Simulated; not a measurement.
Records of electronic-structure calculations.

```xyz
4
Lattice="5.483 0.000 0.000 -2.741 4.748 0.000 0.000 0.000 6.398" Properties=species:S:1:pos:R:3 pbc="T T T" subject="LaSb (model cell, started as wurtzite): phonons and vibrational spectra" method="DFT PBEsol, scalar-relativistic, plane waves, PAW" program="unnamed code" settings_of_one_run="cutoff 420 eV, 10×10×6 k-mesh, 2×2×1 q-mesh, Methfessel-Paxton occupations, smearing width 0.15 eV" cost="2 runs, 5.5 min in all on 4 threads of Arm Neoverse V1, shared host (the runs of this entry)" notes="The structure was built from a prototype and need not be the compound’s stable phase. The program’s warnings: eigensolver not converged. The q mesh is too sparse to interpolate, so only the solved wavevectors are given. The relaxed cell left the space group of the starting entry, even within 0.1 Å, so it may not be the phase that the entry, or a measurement on it, describes. With no gap, or one that is small against the smearing, the frequencies hang on the k mesh and the smearing, most of all near Kohn anomalies. A semilocal functional can close a gap that the real compound would have, so the metallic treatment may be an artefact of the level. Spin-orbit coupling is left out, which can matter for the heavy elements here. A phonon run warned that its eigensolver left some bands unconverged in a pass. The starting cell was built on a prototype and not taken from a measurement, so the phase need not exist. These are harmonic frequencies at zero temperature: anharmonic shifts, linewidths and thermal expansion are left out." space_group_within_0p01_a="P6_3/mmc" volume_per_atom="41.6 Å³" electronic_character="no gap on this mesh" highest_optical_mode_at_the_zone_centre_no_lo_to_term="139 cm⁻¹" lowest_optical_zone_centre_mode="58.1 cm⁻¹" lowest_mode_on_the_q_mesh_acoustic_modes_at_gamma_apart="2.3 cm⁻¹" imaginary_modes_on_the_2x2x1_q_mesh="none"
La    0.000    3.166   -0.400
La    2.741    1.583    2.799
Sb    0.000    3.166    2.799
Sb    2.741    1.583    5.998
```

[Logs are printed without paths, hosts, clocks, repeated set-up lines and the standing remarks that a program may print on its own settings, such as how far it seeks lower states.]

[Hosts, paths, dates, database ids (printed as entryN), source tags and the programs' standing remarks are cut or masked in the printed files.]
